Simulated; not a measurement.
# SrBe2In2 (built on the sites of a database entry of SrMg2Bi2): cost and accuracy of phonon frequencies, part 2 of 2

Aim: how much do the phonons of SrBe2In2 (built on the sites of a database entry of SrMg2Bi2) hang on the functional and the potentials, and what does each cost?

DFT PBEsol, scalar-relativistic, plane waves, PAW (the session's first sound run).

So far, highest optical mode at the zone centre (no LO-TO term) (cm⁻¹): step 5 (phonons at this level, cutoff 420 eV, level PBEsol, PAW) 384.

The structure was built from a prototype and need not be the compound's stable phase.

## Step 7: Phonons at this level, cutoff 420 eV, level LDA, PAW

Phonons at this level's own cell.

File input.yaml:

```yaml
crystal:
  lattice:
    - [4.2502930664, -2.729e-06, 0.0]
    - [-2.1251441698, 3.6808631336, 0.0]
    - [0.0, 0.0, 7.066125024]
  atoms:
    - { symbol: Sr, position: [0.0, 0.0, 0.0] }
    - { symbol: Be, position: [0.6666666667, 0.3333333333, 0.3016149434] }
    - { symbol: Be, position: [0.3333333333, 0.6666666667, 0.6983850566] }
    - { symbol: In, position: [0.6666666667, 0.3333333333, 0.6533687937] }
    - { symbol: In, position: [0.3333333333, 0.6666666667, 0.3466312063] }
kpoints:
  mp_grid: { grid: [9, 9, 6] }
hamiltonian:
  xc: lda
scf:
  occupations: { method: methfessel_paxton, width: 0.2 }
output:
  eigenvalues: true
phonons:
  method: dfpt
```

Started as:

```sh
> dft run input.yaml --threads 4 --pin off --max-ram 14336MiB --backend cpu --events-out ev --progress --plain --runs-dir out
```

The job ended after 70 s (4 threads of Arm Neoverse V1, shared host; peak memory 1.6 GiB).

Patterns of degenerate modes are one choice out of their space. The modes at Γ (shares of kinetic energy by element, %):

```
mode  frequency (cm⁻¹)  symmetry  Sr %  Be %  In %
   1               0.0  acoustic    26     5    68
   2               0.0  acoustic    26     5    68
   3               0.0  acoustic    26     5    68
   4              64.5        Eg     0     6    94
   5              64.5        Eg     0     6    94
   6              94.7       A1g     0     5    95
   7              99.9        Eu    73     0    26
   8              99.9        Eu    73     0    26
   9             122.3       A2u    73     0    27
  10             339.9       A2u     1    95     4
  11             376.3        Eu     0    94     5
  12             376.3        Eu     0    94     5
  13             386.7        Eg     0    94     6
  14             386.7        Eg     0    94     6
  15             391.9       A1g     0    95     5
```

The highest optical mode at the zone centre (no LO-TO term) is 391.9 cm⁻¹, +8.3 cm⁻¹ against the base run, at a volume -3.8 % from the base. Acoustic zeros apart, the lowest mode solved is real, 64.5 cm⁻¹.

## Step 8: Relaxation at the next level, cutoff 420 eV, level PBE, PAW

PBE is the common GGA; it tends to give cells a little large. The cell is relaxed at this level first, starting from the base cell; the level goes from PBEsol, PAW to PBE, PAW.

This step: DFT PBE, scalar-relativistic, plane waves, PAW.

File input.yaml:

```yaml
crystal:
  lattice:
    - [4.3041661436, -2.7636e-06, 0.0]
    - [-2.1520806784, 3.7275186043, 0.0]
    - [0.0, 0.0, 7.1625380799]
  atoms:
    - { symbol: Sr, position: [0.0, 0.0, 0.0] }
    - { symbol: Be, position: [0.6666666667, 0.3333333333, 0.2999289556] }
    - { symbol: Be, position: [0.3333333333, 0.6666666667, 0.7000710444] }
    - { symbol: In, position: [0.6666666667, 0.3333333333, 0.6515468571] }
    - { symbol: In, position: [0.3333333333, 0.6666666667, 0.3484531429] }
kpoints:
  mp_grid: { grid: [9, 9, 6] }
hamiltonian:
  xc: pbe
scf:
  occupations: { method: methfessel_paxton, width: 0.2 }
output:
  forces: true
  stress: true
  eigenvalues: true
relax:
  adjacent_minimum: "off"
  f_tol: 0.001
  max_steps: 60
  cell: { stress_tol: 0.01 }
```

Run time: 22 s. Hardware: 4 threads; peak memory 0.54 GiB.

Relaxation path:

```
step  energy less that of the first step (eV)  largest force component (eV/Å)  pressure (GPa)  volume (Å³)
   1                                   0.0000                          0.0646            2.00       114.91
   2                                  -0.0220                          0.0935           -0.70       122.04
   3                                  -0.0289                          0.0115           -0.04       120.06
   4                                  -0.0290                          0.0023           -0.01       119.93
   5                                  -0.0289                          0.0055            0.07       119.70
   6                                  -0.0290                          0.0001            0.00       119.91
  7*                                  -0.0298                          0.0001            0.00       119.91
```

Relaxation steps marked * repeat the geometry before them on a plane-wave basis chosen anew for their cell, so energy and pressure can jump there. Relaxation step 5 was tried and not accepted.

The run keeps the 12 symmetry operations that it works with, so distortions that break them were not tested.

```
conventional cell, symmetrised  before  after  change
                         a (Å)   4.304  4.366  +1.4 %
                         b (Å)   4.304  4.366  +1.4 %
                         c (Å)   7.163  7.265  +1.4 %
              volume (Å³/atom)   22.98  23.98  +4.3 %
```

The volume is 23.98 Å³/atom, +4.3 % against the base level.

The cell grew by 4.3 % in volume. From the first step to the last the energy fell by 0.030 eV, across changes of basis, and the largest move was 0.006 Å (Be3 and 1 other atom alike).

## Step 9: Phonons at this level, cutoff 420 eV, level PBE, PAW

File input.yaml:

```yaml
crystal:
  lattice:
    - [4.3656936865, -2.8031e-06, 0.0]
    - [-2.1828444157, 3.7808030392, 0.0]
    - [0.0, 0.0, 7.264783709]
  atoms:
    - { symbol: Sr, position: [0.0, 0.0, 0.0] }
    - { symbol: Be, position: [0.6666666667, 0.3333333333, 0.3008126915] }
    - { symbol: Be, position: [0.3333333333, 0.6666666667, 0.6991873085] }
    - { symbol: In, position: [0.6666666667, 0.3333333333, 0.6520398164] }
    - { symbol: In, position: [0.3333333333, 0.6666666667, 0.3479601836] }
kpoints:
  mp_grid: { grid: [9, 9, 6] }
hamiltonian:
  xc: pbe
scf:
  occupations: { method: methfessel_paxton, width: 0.2 }
output:
  eigenvalues: true
phonons:
  method: dfpt
```

Run time: 81 s. Hardware: 4 threads; peak memory 1.8 GiB; 5.2 min of CPU time.

The highest optical mode at the zone centre (no LO-TO term) is 367.8 cm⁻¹, -15.8 cm⁻¹ against the base run, at a volume +4.3 % from the base. Acoustic zeros apart, the lowest mode solved is real, 62.3 cm⁻¹.

## Step 10: Relaxation at the next level, cutoff 420 eV, level RPBE, PAW

RPBE binds more weakly than PBE, so it marks the soft end of the GGA family. The cell is relaxed at this level first, starting from the base cell; the level goes from PBEsol, PAW to RPBE, PAW.

This step: DFT RPBE, scalar-relativistic, plane waves, PAW.

File input.yaml:

```yaml
crystal:
  lattice:
    - [4.3041661436, -2.7636e-06, 0.0]
    - [-2.1520806784, 3.7275186043, 0.0]
    - [0.0, 0.0, 7.1625380799]
  atoms:
    - { symbol: Sr, position: [0.0, 0.0, 0.0] }
    - { symbol: Be, position: [0.6666666667, 0.3333333333, 0.2999289556] }
    - { symbol: Be, position: [0.3333333333, 0.6666666667, 0.7000710444] }
    - { symbol: In, position: [0.6666666667, 0.3333333333, 0.6515468571] }
    - { symbol: In, position: [0.3333333333, 0.6666666667, 0.3484531429] }
kpoints:
  mp_grid: { grid: [9, 9, 6] }
hamiltonian:
  xc: rpbe
scf:
  occupations: { method: methfessel_paxton, width: 0.2 }
output:
  forces: true
  stress: true
  eigenvalues: true
  write_density: true
  write_potential: true
  elf: true
  volumetric_format: npy
relax:
  adjacent_minimum: "off"
  f_tol: 0.001
  max_steps: 60
  cell: { stress_tol: 0.01 }
```

It took 20 s on 4 threads; peak memory 0.54 GiB.

Relaxation path:

```
step  energy less that of the first step (eV)  largest force component (eV/Å)  pressure (GPa)  volume (Å³)
   1                                   0.0000                          0.1132            3.67       114.91
   2                                  -0.0801                          0.1459           -1.03       128.19
   3                                  -0.0989                          0.0175           -0.12       124.93
   4                                  -0.0993                          0.0010            0.01       124.42
   5                                  -0.0993                          0.0004            0.00       124.46
  6*                                  -0.1010                          0.0005            0.00       124.46
```

Relaxation steps marked * repeat the geometry before them on a plane-wave basis chosen anew for their cell, so energy and pressure can jump there.

Forces are held to the 12 operations that the run works with; a distortion that breaks them can't arise in this run.

```
conventional cell, symmetrised  before  after  change
                         a (Å)   4.304  4.419  +2.7 %
                         b (Å)   4.304  4.419  +2.7 %
                         c (Å)   7.163  7.361  +2.8 %
              volume (Å³/atom)   22.98  24.89  +8.3 %
```

Final coordinates:

```xyz
5
Lattice="4.4186 0.0000 0.0000 -2.2093 3.8266 0.0000 0.0000 0.0000 7.3606" Properties=species:S:1:pos:R:3 pbc="T T T"
Sr    0.0000    0.0000    0.0000
Be    2.2093    1.2755    2.2166
Be    0.0000    2.5511    5.1440
In    2.2093    1.2755    4.7947
In    0.0000    2.5511    2.5659
```

The volume is 24.89 Å³/atom, +8.3 % against the base level.

## Step 11: Phonons at this level, cutoff 420 eV, level RPBE, PAW

File input.yaml:

```yaml
crystal:
  lattice:
    - [4.4186158619, -2.8371e-06, 0.0]
    - [-2.209305474, 3.8266350046, 0.0]
    - [0.0, 0.0, 7.36059056]
  atoms:
    - { symbol: Sr, position: [0.0, 0.0, 0.0] }
    - { symbol: Be, position: [0.6666666667, 0.3333333333, 0.3011476019] }
    - { symbol: Be, position: [0.3333333333, 0.6666666667, 0.6988523981] }
    - { symbol: In, position: [0.6666666667, 0.3333333333, 0.6514056031] }
    - { symbol: In, position: [0.3333333333, 0.6666666667, 0.3485943969] }
kpoints:
  mp_grid: { grid: [9, 9, 6] }
hamiltonian:
  xc: rpbe
scf:
  occupations: { method: methfessel_paxton, width: 0.2 }
output:
  eigenvalues: true
phonons:
  method: dfpt
```

Run time: 88 s. Hardware: 4 threads; peak memory 1.8 GiB; 5.6 min of CPU time.

The highest optical mode at the zone centre (no LO-TO term) is 357.9 cm⁻¹, -25.7 cm⁻¹ against the base run, at a volume +8.3 % from the base. Acoustic zeros apart, the lowest mode solved is real, 60.5 cm⁻¹.

## Step 12: Relaxation at the next level, cutoff 500 eV, level r2SCAN, PAW

The meta-GGA r2SCAN uses the kinetic energy density and often gives cells nearer experiment than a GGA. The cell is relaxed at this level first, starting from the base cell; the level goes from PBEsol, PAW to r2SCAN, PAW, with a cutoff of 500 eV.

This step: DFT r2SCAN, scalar-relativistic, plane waves, PAW.

File input.yaml:

```yaml
crystal:
  lattice:
    - [4.3041661436, -2.7636e-06, 0.0]
    - [-2.1520806784, 3.7275186043, 0.0]
    - [0.0, 0.0, 7.1625380799]
  atoms:
    - { symbol: Sr, position: [0.0, 0.0, 0.0] }
    - { symbol: Be, position: [0.6666666667, 0.3333333333, 0.2999289556] }
    - { symbol: Be, position: [0.3333333333, 0.6666666667, 0.7000710444] }
    - { symbol: In, position: [0.6666666667, 0.3333333333, 0.6515468571] }
    - { symbol: In, position: [0.3333333333, 0.6666666667, 0.3484531429] }
kpoints:
  mp_grid: { grid: [9, 9, 6] }
hamiltonian:
  xc: r2scan
scf:
  occupations: { method: methfessel_paxton, width: 0.2 }
output:
  forces: true
  stress: true
  eigenvalues: true
relax:
  adjacent_minimum: "off"
  f_tol: 0.001
  max_steps: 60
  cell: { stress_tol: 0.01 }
```

The job ended after 45 s (4 threads; peak memory 0.78 GiB; 2.9 min of CPU time).

The steps of the relaxation:

```
step  energy less that of the first step (eV)  largest force component (eV/Å)  pressure (GPa)  volume (Å³)
   1                                   0.0000                          0.0323            1.60       114.91
   2                                  -0.0138                          0.0407           -0.71       121.14
   3                                  -0.0203                          0.0082           -0.02       119.06
   4                                  -0.0203                          0.0016            0.01       118.95
   5                                  -0.0203                          0.0003            0.00       118.97
  6*                                  -0.0206                          0.0003            0.01       118.97
```

Relaxation steps marked * repeat the geometry before them on a plane-wave basis chosen anew for their cell, so energy and pressure can jump there.

The run keeps the 12 symmetry operations that it works with, so distortions that break them were not tested.

```
conventional cell, symmetrised  before  after  change
                         a (Å)   4.304  4.350  +1.1 %
                         b (Å)   4.304  4.350  +1.1 %
                         c (Å)   7.163  7.261  +1.4 %
              volume (Å³/atom)   22.98  23.79  +3.5 %
```

The atoms that moved most (Å, as changes of fractional coordinates times the final cell):

```
atom     dx     dy      dz  length
 Be2  0.000  0.000   0.026   0.026
 Be3  0.000  0.000  -0.026   0.026
```

Final coordinates:

```xyz
5
Lattice="4.3498 0.0000 0.0000 -2.1749 3.7670 0.0000 0.0000 0.0000 7.2605" Properties=species:S:1:pos:R:3 pbc="T T T"
Sr    0.0000    0.0000    0.0000
Be    2.1749    1.2557    2.2039
Be    0.0000    2.5113    5.0566
In    2.1749    1.2557    4.7343
In    0.0000    2.5113    2.5263
```

The volume is 23.79 Å³/atom, +3.5 % against the base level.

The cell grew by 3.5 % in volume. From the first step to the last the energy fell by 0.021 eV, across changes of basis, and the largest move was 0.026 Å (Be2 and 1 other atom alike).

## Step 13: Phonons at this level, cutoff 500 eV, level r2SCAN, PAW

File input.yaml:

```yaml
crystal:
  lattice:
    - [4.3497549603, -2.7929e-06, 0.0]
    - [-2.1748750614, 3.7669996923, 0.0]
    - [0.0, 0.0, 7.260531783]
  atoms:
    - { symbol: Sr, position: [0.0, 0.0, 0.0] }
    - { symbol: Be, position: [0.6666666667, 0.3333333333, 0.3035473622] }
    - { symbol: Be, position: [0.3333333333, 0.6666666667, 0.6964526378] }
    - { symbol: In, position: [0.6666666667, 0.3333333333, 0.6520545237] }
    - { symbol: In, position: [0.3333333333, 0.6666666667, 0.3479454763] }
kpoints:
  mp_grid: { grid: [9, 9, 6] }
hamiltonian:
  xc: r2scan
scf:
  occupations: { method: methfessel_paxton, width: 0.2 }
output:
  eigenvalues: true
phonons:
  method: dfpt
```

Wall time 6.6 min (4 threads); peak memory 3.4 GiB.

The highest optical mode at the zone centre (no LO-TO term) is 387.5 cm⁻¹, +3.9 cm⁻¹ against the base run, at a volume +3.5 % from the base. Acoustic zeros apart, the lowest mode solved is real, 61.5 cm⁻¹.

## Step 14: Comparing the runs

Times are for 4 threads of Arm Neoverse V1, shared host. The runs compared:

```
no.        level  highest optical mode at the zone centre (no LO-TO term) (cm⁻¹)  volume per atom (Å³)  lowest optical zone-centre mode (cm⁻¹)     time  memory (GiB)
  1  PBEsol, PAW                                                           383.6                 22.98                                   64.22     73 s           1.7
  2     LDA, PAW                                                           391.9                 22.11                                   64.45     70 s           1.6
  3     PBE, PAW                                                           367.8                 23.98                                   62.34     81 s           1.8
  4    RPBE, PAW                                                           357.9                 24.89                                   60.48     88 s           1.8
  5  r2SCAN, PAW                                                           387.5                 23.79                                   61.45  6.6 min           3.4
```

## Step 15: Results

| Item | Value |
| --- | --- |
| highest optical mode at the zone centre (no LO-TO term), PBEsol, PAW | 384 cm⁻¹ |
| highest optical mode at the zone centre (no LO-TO term), LDA, PAW | 392 cm⁻¹ |
| highest optical mode at the zone centre (no LO-TO term), PBE, PAW | 368 cm⁻¹ |
| highest optical mode at the zone centre (no LO-TO term), RPBE, PAW | 358 cm⁻¹ |
| highest optical mode at the zone centre (no LO-TO term), r2SCAN, PAW | 387 cm⁻¹ |

In words: By the CPU time of the phonon run, the cheapest rung within 2 % of the dearest one (r2SCAN, PAW, 387 cm⁻¹) in this frequency is LDA, PAW (392 cm⁻¹). Cost alone does not say which rung is right; that takes a measurement or a higher method. Across the rungs the highest optical mode at the zone centre (no LO-TO term) spans 358 cm⁻¹ (RPBE, PAW) to 392 cm⁻¹ (LDA, PAW), a spread of 8.9 % of the base value, while the cell spans 22.11 (LDA, PAW) to 24.89 Å³/atom (RPBE, PAW). The phonon runs cost from 4.4 min (LDA, PAW) to 26 min (r2SCAN, PAW) of CPU time. The lowest optical mode at Γ spans 60 cm⁻¹ (RPBE, PAW) to 64 cm⁻¹ (LDA, PAW). With no gap, or one that is small against the smearing, the frequencies hang on the k mesh and the smearing, most of all near Kohn anomalies. The starting cell was built on a prototype and not taken from a measurement, so the phase need not exist. These are harmonic frequencies at zero temperature: anharmonic shifts, linewidths and thermal expansion are left out.

[Logs are printed without paths, hosts, clocks, repeated set-up lines and the standing remarks that a program may print on its own settings, such as how far it seeks lower states.]

[Hosts, paths, dates, database ids (printed as entryN), source tags and the programs' standing remarks are cut or masked in the printed files.]
